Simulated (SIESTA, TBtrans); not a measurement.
# Green-function transport: 1,3-diethynylbenzene between adatoms on two Pt(111) faces, 3 x 3 cell, part 2 of 3

Aim: how much does the transmission of 1,3-diethynylbenzene between adatoms on two Pt(111) faces, 3 x 3 cell hang on the level of theory, and what does each level cost? The current runs along the third cell vector; the first and last atoms are layers of the leads.

SIESTA 5.4.2 and TBtrans 5.4.2; PBE, numerical atomic orbitals (DZP), PseudoDojo norm-conserving files converted to PSML; other levels are named step by step (the session's first sound run).

So far. Step 2 (Bulk run of the lead): SIESTA lists orbital radii in bohr. The longest on the lead's atoms, 6.39 bohr, is 3.38 Å, so two such orbitals overlap up to 6.77 Å; the nearest atoms of layers two apart are 9.31 Å apart. The projectors of the pseudopotentials let the Hamiltonian reach a little farther than the overlap.

### Step 3. Self-consistent junction, 0 V, case PBE, DZP

This step: PBE, numerical atomic orbitals (DZP), PseudoDojo norm-conserving files converted to PSML; periodic run of the junction (SIESTA 5.4.2).

The junction runs as a periodic cell, and its Hamiltonian is saved for the transmission.

DEV.fdf

```
SystemLabel DEV
NumberOfAtoms 88
NumberOfSpecies 3
%block ChemicalSpeciesLabel
  1 78 Pt
  2 6 C
  3 1 H
%endblock ChemicalSpeciesLabel
LatticeConstant 1.0 Ang
%block LatticeVectors
  8.421642 0.000000 0.000000
  4.210821 7.293356 0.000000
  0.000000 0.000000 31.066744
%endblock LatticeVectors
AtomicCoordinatesFormat Ang
%block AtomicCoordinatesAndAtomicSpecies
  0.000000 0.000000 1.146040 1
  1.403607 2.431119 1.146040 1
  2.807214 4.862237 1.146040 1
  2.807214 0.000000 1.146040 1
  4.210821 2.431119 1.146040 1
  5.614428 4.862237 1.146040 1
  5.614428 0.000000 1.146040 1
  7.018035 2.431119 1.146040 1
  8.421642 4.862237 1.146040 1
  1.403607 0.810373 3.438121 1
  2.807214 3.241491 3.438121 1
  4.210821 5.672610 3.438121 1
  4.210821 0.810373 3.438121 1
  5.614428 3.241491 3.438121 1
  7.018035 5.672610 3.438121 1
  7.018035 0.810373 3.438121 1
  8.421642 3.241491 3.438121 1
  9.825249 5.672610 3.438121 1
  2.807214 1.620746 5.730201 1
  4.210821 4.051864 5.730201 1
  5.614428 6.482983 5.730201 1
  5.614428 1.620746 5.730201 1
  7.018035 4.051864 5.730201 1
  8.421642 6.482983 5.730201 1
  8.421642 1.620746 5.730201 1
  9.825249 4.051864 5.730201 1
  11.228856 6.482983 5.730201 1
  4.210821 2.431119 7.793074 1
  4.764255 2.750653 9.751438 2
  5.283787 3.050614 10.791669 2
  7.589100 4.381626 11.094675 3
  5.902410 3.407787 12.031454 2
  7.112434 4.106415 12.032637 2
  8.658619 4.999131 13.241291 3
  7.717323 4.455658 13.241291 2
  5.296852 3.058157 13.241292 2
  4.355031 2.514381 13.241292 3
  7.112434 4.106415 14.449946 2
  5.902411 3.407787 14.451129 2
  7.589101 4.381627 15.387908 3
  5.283788 3.050614 15.690914 2
  4.764255 2.750653 16.731145 2
  4.210821 2.431119 18.689509 1
  1.403607 0.810373 20.752381 1
  2.807214 3.241491 20.752381 1
  4.210821 5.672610 20.752381 1
  4.210821 0.810373 20.752381 1
  5.614428 3.241491 20.752381 1
  7.018035 5.672610 20.752381 1
  7.018035 0.810373 20.752381 1
  8.421642 3.241491 20.752381 1
  9.825249 5.672610 20.752381 1
  2.807214 1.620746 23.044462 1
  4.210821 4.051864 23.044462 1
  5.614428 6.482983 23.044462 1
  5.614428 1.620746 23.044462 1
  7.018035 4.051864 23.044462 1
  8.421642 6.482983 23.044462 1
  8.421642 1.620746 23.044462 1
  9.825249 4.051864 23.044462 1
  11.228856 6.482983 23.044462 1
  0.000000 0.000000 25.336543 1
  1.403607 2.431119 25.336543 1
  2.807214 4.862237 25.336543 1
  2.807214 0.000000 25.336543 1
  4.210821 2.431119 25.336543 1
  5.614428 4.862237 25.336543 1
  5.614428 0.000000 25.336543 1
  7.018035 2.431119 25.336543 1
  8.421642 4.862237 25.336543 1
  1.403607 0.810373 27.628623 1
  2.807214 3.241491 27.628623 1
  4.210821 5.672610 27.628623 1
  4.210821 0.810373 27.628623 1
  5.614428 3.241491 27.628623 1
  7.018035 5.672610 27.628623 1
  7.018035 0.810373 27.628623 1
  8.421642 3.241491 27.628623 1
  9.825249 5.672610 27.628623 1
  2.807214 1.620746 29.920704 1
  4.210821 4.051864 29.920704 1
  5.614428 6.482983 29.920704 1
  5.614428 1.620746 29.920704 1
  7.018035 4.051864 29.920704 1
  8.421642 6.482983 29.920704 1
  8.421642 1.620746 29.920704 1
  9.825249 4.051864 29.920704 1
  11.228856 6.482983 29.920704 1
%endblock AtomicCoordinatesAndAtomicSpecies
XC.Functional GGA
XC.Authors PBE
PAO.BasisSize DZP
PAO.EnergyShift 0.01 Ry
PAO.SplitNorm 0.15
Mesh.Cutoff 300 Ry
ElectronicTemperature 300 K
Spin non-polarized
MaxSCFIterations 200
SCF.MustConverge true
SCF.DM.Tolerance 0.0001
SCF.H.Tolerance 0.001 eV
SCF.Mixer.Method Pulay
SCF.Mixer.Weight 0.05
SCF.Mixer.History 10
WriteMullikenPop 1
%block kgrid.MonkhorstPack
  4 0 0 0.0
  0 4 0 0.0
  0 0 2 0.0
%endblock kgrid.MonkhorstPack
%block TS.Elecs
  Left
  Right
%endblock TS.Elecs
%block TS.Elec.Left
  HS ELEC.TSHS
  chemical-potential Left
  semi-inf-direction -A3
  electrode-position 1
  bulk false
  Eta 0.0001 eV
  Out-of-core true
  tbt.Out-of-core false
%endblock TS.Elec.Left
%block TS.Elec.Right
  HS ELEC.TSHS
  chemical-potential Right
  semi-inf-direction +A3
  electrode-position end -1
  bulk false
  Eta 0.0001 eV
  Out-of-core true
  tbt.Out-of-core false
%endblock TS.Elec.Right
%block TS.ChemPots
  Left
  Right
%endblock TS.ChemPots
%block TS.ChemPot.Left
  mu V/2
  contour.eq
    begin
      C-Left
      T-Left
    end
%endblock TS.ChemPot.Left
%block TS.Contour.C-Left
  part circle
  from -120.0 eV + V/2 to -10 kT + V/2
  points 40
  method g-legendre
%endblock TS.Contour.C-Left
%block TS.Contour.T-Left
  part tail
  from prev to inf
  points 10
  method g-fermi
%endblock TS.Contour.T-Left
%block TS.ChemPot.Right
  mu -V/2
  contour.eq
    begin
      C-Right
      T-Right
    end
%endblock TS.ChemPot.Right
%block TS.Contour.C-Right
  part circle
  from -120.0 eV - V/2 to -10 kT - V/2
  points 40
  method g-legendre
%endblock TS.Contour.C-Right
%block TS.Contour.T-Right
  part tail
  from prev to inf
  points 10
  method g-fermi
%endblock TS.Contour.T-Right
TS.Elecs.Neglect.Principal true
TS.Contours.Eq.Pole 2.5 eV
%block TS.Contours.nEq
  neq
%endblock TS.Contours.nEq
%block TS.Contour.nEq.neq
  part line
  from -|V|/2 - 5 kT to |V|/2 + 5 kT
  delta 0.02 eV
  method mid-rule
%endblock TS.Contour.nEq.neq
SaveElectrostaticPotential true
DM.UseSaveDM true
SolutionMethod diagon
TS.HS.Save true
```

On the command line:

```
> OMP_NUM_THREADS=1 mpirun -n 4 siesta DEV.fdf > dzp.scf0.out
```

Output:

```text
[set-up: chosen lines alone; mixer, timer, moment and ruler lines and repeats of a warning are left out throughout]
                           *  WELCOME TO SIESTA  *
reinit: Reading from file DEV.fdf
reinit: System Label: DEV
Semicore shell(s) with  8 electrons included in the valence for Pt
# WARNING: This information might be incomplete!
siesta: System type = bulk
initatomlists: Number of atoms, orbitals, and projectors:     88  1556  2468
redata: Spin configuration                          = none
redata: Mesh Cutoff                                 =   300.0000 Ry
redata: Max. number of SCF Iter                     =      200
Total number of electrons:  1376.000000
siesta: k-grid: Number of k-points = 23
Attempting to read DM from file... Failed...
InitMesh: MESH = 80 x 80 x 324 = 2073600
InitMesh: Mesh cutoff (required, used) =   300.000   300.608 Ry
[...]
iscf     Eharris(eV)        E_KS(eV)     FreeEng(eV)     dDmax    Ef(eV) dHmax(eV)
   scf:    1  -258051.641739  -262385.498259  -262385.756648  1.905635  0.240761145.122019
   scf:    2  -204240.176584  -247489.068812  -247489.160900  2.312556 -1.679208393.611765
   scf:    3  -255419.504916  -263644.824532  -263645.130890  2.034159 -1.237867102.775278
   scf:    4  -260466.621392  -263400.859672  -263401.107428  0.390504 -1.700905110.413165
   scf:    5  -263949.446148  -264195.430343  -264195.679794  0.188540 -1.757820 42.756105
   scf:    6  -264543.700550  -264456.223915  -264456.517754  0.166249 -1.997052 12.512853
   scf:    7  -263412.621950  -264191.137386  -264191.406391  0.366479 -3.298260 45.056075
   scf:    8  -264612.436767  -264450.101059  -264450.430807  0.122479 -3.245329 31.231945
   scf:    9  -264500.891197  -264487.041285  -264487.367740  0.064468 -3.387853 16.081548
   scf:   10  -264476.945850  -264484.989502  -264485.311587  0.080588 -3.529343 18.039619
   scf:   11  -264501.042474  -264551.033668  -264551.362116  0.114355 -3.363107  6.287555
   scf:   12  -264557.162874  -264554.326248  -264554.659047  0.017306 -3.380314  5.066461
   scf:   13  -264559.542410  -264559.127026  -264559.472416  0.021374 -3.417881  2.212648
   scf:   14  -264559.737937  -264559.510061  -264559.855447  0.012341 -3.436133  0.953555
   scf:   15  -264559.958381  -264559.788023  -264560.135223  0.012500 -3.451528  0.349068
   scf:   16  -264559.884455  -264559.849030  -264560.197661  0.008368 -3.458474  0.385481
   scf:   17  -264559.863144  -264559.863593  -264560.212352  0.002293 -3.458792  0.323752
   scf:   18  -264559.874657  -264559.872361  -264560.221431  0.001971 -3.458190  0.295251
   scf:   19  -264559.881559  -264559.877581  -264560.227147  0.001967 -3.455076  0.166468
   scf:   20  -264559.882117  -264559.880560  -264560.230593  0.001720 -3.453335  0.060154
   scf:   21  -264559.881481  -264559.881141  -264560.231420  0.000693 -3.452238  0.075542
   scf:   22  -264559.882526  -264559.881919  -264560.232709  0.001290 -3.452338  0.052727
   scf:   23  -264559.882248  -264559.882152  -264560.233510  0.001513 -3.452852  0.052277
   scf:   24  -264559.882215  -264559.882193  -264560.233754  0.000603 -3.453184  0.037077
   scf:   25  -264559.882090  -264559.882175  -264560.234003  0.000852 -3.453949  0.013609
   scf:   26  -264559.882140  -264559.882160  -264560.234032  0.000130 -3.454083  0.007850
   scf:   27  -264559.882146  -264559.882154  -264560.234051  0.000097 -3.454267  0.005029
   scf:   28  -264559.882117  -264559.882137  -264560.234062  0.000106 -3.454463  0.006350
   scf:   29  -264559.882146  -264559.882143  -264560.234066  0.000032 -3.454514  0.002854
   scf:   30  -264559.882098  -264559.882122  -264560.234071  0.000067 -3.454671  0.005815
   scf:   31  -264559.882088  -264559.882105  -264560.234077  0.000074 -3.454921  0.004732
   scf:   32  -264559.882054  -264559.882080  -264560.234080  0.000088 -3.455273  0.003224
   scf:   33  -264559.882079  -264559.882080  -264560.234082  0.000052 -3.455586  0.001570
   scf:   34  -264559.882041  -264559.882061  -264560.234082  0.000037 -3.455794  0.000933
SCF Convergence by DM+H criterion
max |DM_out - DM_in|         :     0.0000366247
max |H_out - H_in|      (eV) :     0.0009332531
SCF cycle converged after 34 iterations
[...]
siesta: E_KS(eV) =          -264559.8821
[...]
Max    7.816373    constrained
[...]
[... cut ...]
[...]
siesta: Final energy (eV):
siesta:  Band Struct. =  -45350.188158
siesta:       Kinetic =   76093.594260
siesta:       Hartree =  956128.764068
siesta:         Edftu =       0.000000
siesta:       Eso     =       0.000000
siesta:    Ext. field =       0.000000
siesta:         Exch. =  -45470.174982
siesta:         Corr. =   -2945.062058
siesta:     Bulk bias =       0.000000
siesta:   Exch.-corr. =  -48415.237040
siesta:  Ion-electron =-1998774.119472
siesta:       Ion-ion =  750407.116123
siesta:       Ekinion =       0.000000
siesta: D3 dispersion =       0.000000
siesta:         Total = -264559.882061
siesta:         Fermi =      -3.455794
[...]
WARNING: BASIS_ENTHALPY and BASIS_HARRIS_ENTHALPY files are deprecated. They will be removed in future releases.
[...]
dhscf: Vacuum level (max, mean) =    2.138251    1.858308 eV
[...]
Job completed
Job completed
```

It took 56 min on 4 MPI ranks of Arm Neoverse V1, shared host; peak memory 1.8 GiB.

This step gave:

- free energy: -264560.2341 eV
- Fermi energy: -3.456 eV
- orbitals: 1556

This run is periodic; the leads' self-energies come in only at the next step. The largest force on an atom between the electrode layers is 8.6 eV/Å, so this geometry lies far from its minimum at this level.

### Step 4. Transmission at zero bias, case PBE, DZP

This step: PBE, numerical atomic orbitals (DZP), PseudoDojo norm-conserving files converted to PSML; Hamiltonian of the periodic cell between leads' self-energies (TBtrans 5.4.2).

With the Hamiltonian fixed, the transmission follows on an energy grid along the real axis; no further self-consistency is needed.

TBT.fdf

```
TS.Voltage 0 eV
TBT.HS DEV.TSHS
%block TBT.k
  4 0 0 0.0
  0 4 0 0.0
  0 0 1 0.0
%endblock TBT.k
%block TBT.Contour.line
  from -1.02 eV to 1.02 eV
  delta 0.04 eV
  method mid-rule
%endblock TBT.Contour.line
TBT.T.Bulk true
TBT.DOS.Gf true
TBT.T.Eig 3
TBT.Elecs.Eta 0.0001 eV
%include DEV.fdf
```

On the command line:

```
> OMP_NUM_THREADS=1 mpirun -n 4 tbtrans TBT.fdf > dzp.tbt0.out
```

Output:

```text
[set-up: chosen lines alone; mixer, timer, moment and ruler lines and repeats of a warning are left out throughout]
                           *  WELCOME TO TBtrans  *
reinit: Reading from file TBT.fdf
reinit: System Label: DEV
tbt: Number of transport k-points = 10
tbt: Electronic temperature (reference)             =  300.0000 K
tbt: No applied bias
tbt:           >> Electrodes <<
tbt: >> Left
tbt:   Chemical shift                               =    0.000000 eV
tbt:   Electronic temperature                       =  300.000000 K
tbt:   Electrode self-energy imaginary Eta          =  0.1000E-03 eV
tbt: >> Right
tbt:   Chemical shift                               =    0.000000 eV
tbt:   Electronic temperature                       =  300.000000 K
tbt:   Electrode self-energy imaginary Eta          =  0.1000E-03 eV
ts:              >> TBtrans contour <<
 Left principal cell is perfect!
 Right principal cell is perfect!
Region (34): [A]-device
  [ 28 -- 61 ]
  [ 1 -- 27 ]
  [ 28 -- 31 ]
  [ 62 -- 88 ]
  [ 43 -- 61 ]
Region (3): [TRI] device region
tbt: [memory] sum of electrode and sparse: 61.717 MB
tbt: Estimated file size of DEV.TBT.nc: 3.053 MB
[...]
Currents (ensure entire Fermi function window):
Left -> Right, V [V] / I [A]:  0.00000     V /  0.00000     A
Left -> Right, V [V] / P [W]:  0.00000     V /  0.00000     W
```

Elapsed: 29 min, on 4 MPI ranks; peak memory 0.69 GiB.

This step gave:

```
transmission at the Fermi level : 0.06523
open channels of the lead       : 16.23
conductance                     : 0.06491 G₀
```

One spin. The transmission by energy, zero at the Fermi level:

```csv
energy (eV),transmission
-1.000,0.343
-0.920,0.392
-0.800,0.479
-0.720,0.252
-0.600,0.301
-0.520,0.300
-0.440,0.328
-0.360,0.360
-0.320,0.340
-0.240,0.204
-0.160,0.0964
-0.040,0.0604
0.000,0.0652
0.040,0.0717
0.160,0.0361
0.240,0.0299
0.320,0.00889
0.440,0.00166
0.520,7.7e-4
0.600,4.6e-4
0.720,3.4e-4
0.800,1.4e-4
0.920,1.0e-4
1.000,8.8e-5
```

At the mean Fermi level; k in fractions of b1, b2. Transmission by k:

```csv
k1,k2,weight,t
-0.25,6.68e-18,0.125,0.04453
0,0,0.0625,0.07846
0.5,-1.34e-17,0.0625,0.1166
-0.25,0.25,0.125,0.03113
0,0.25,0.125,0.04453
0.25,0.25,0.125,0.03901
0.5,0.25,0.125,0.09033
-0.25,0.5,0.125,0.09034
0,0.5,0.0625,0.1166
0.5,0.5,0.0625,0.05216
```

One spin. Open channels of the lead against energy, zero at the Fermi level:

```csv
energy (eV),open channels of the lead
-1.000,16.8
-0.920,15.7
-0.880,16.5
-0.800,14.6
-0.720,13.9
-0.640,13.9
-0.600,14.6
-0.520,13.9
-0.440,16.8
-0.360,16.5
-0.320,17.2
-0.240,17.6
-0.160,18.5
-0.120,18.5
-0.040,16.6
0.000,16.2
0.040,13.2
0.120,11.8
0.160,11.1
0.240,9.18
0.320,7.68
0.360,7.68
0.440,8.98
0.520,7.68
0.600,6.93
0.640,6.19
0.720,6.19
0.800,5.81
0.880,5.81
0.920,5.81
1.000,5.81
```

Eigenchannel transmission against energy, zero at the Fermi level:

```csv
energy (eV),channel 1,channel 2
-1.000,0.315,0.0275
-0.960,0.358,0.0290
-0.880,0.352,0.0290
-0.840,0.345,0.0376
-0.800,0.440,0.0390
-0.720,0.219,0.0322
-0.680,0.259,0.0355
-0.640,0.262,0.0410
-0.560,0.257,0.0438
-0.520,0.247,0.0533
-0.440,0.288,0.0399
-0.400,0.283,0.0428
-0.360,0.323,0.0371
-0.280,0.261,0.0175
-0.240,0.191,0.0130
-0.200,0.143,0.00961
-0.120,0.0678,0.00763
-0.080,0.0528,0.00714
-0.040,0.0536,0.00680
0.000,0.0587,0.00654
0.040,0.0647,0.00697
0.080,0.0580,0.00541
0.120,0.0413,0.00434
0.200,0.0253,0.00345
0.240,0.0269,0.00298
0.280,0.0126,0.00171
0.360,0.00367,7.9e-4
0.400,0.00249,5.5e-4
0.440,0.00135,3.1e-4
0.520,5.4e-4,2.3e-4
0.560,4.6e-4,1.8e-4
0.640,2.3e-4,1.4e-4
0.680,2.4e-4,9.5e-5
0.720,2.7e-4,6.6e-5
0.800,1.1e-4,2.9e-5
0.840,1.0e-4,2.2e-5
0.880,9.6e-5,1.6e-5
0.960,8.7e-5,7.1e-6
1.000,8.3e-5,4.3e-6
```

The conductance is 0.0649 G0. The largest eigenchannels at the Fermi level pass 0.059 and 0.0065 (means over the transverse mesh). By hand: With G0 = 2e²/h = 77.48 µS, G = 0.0649 × 77.48 µS = 5.03 µS, a resistance of 199 kΩ a cell.

(Part 2 of 3 ends here.)

[Logs are printed without paths, hosts, clocks, repeated set-up lines and the standing remarks that a program may print on its own settings, such as how far it seeks lower states.]

[Hosts, paths, dates, database ids (printed as entryN), source tags and the programs' standing remarks are cut or masked in the printed files.]

[The hand estimate by Mott's formula is printed only where it lies within 25 % of the full integral.]
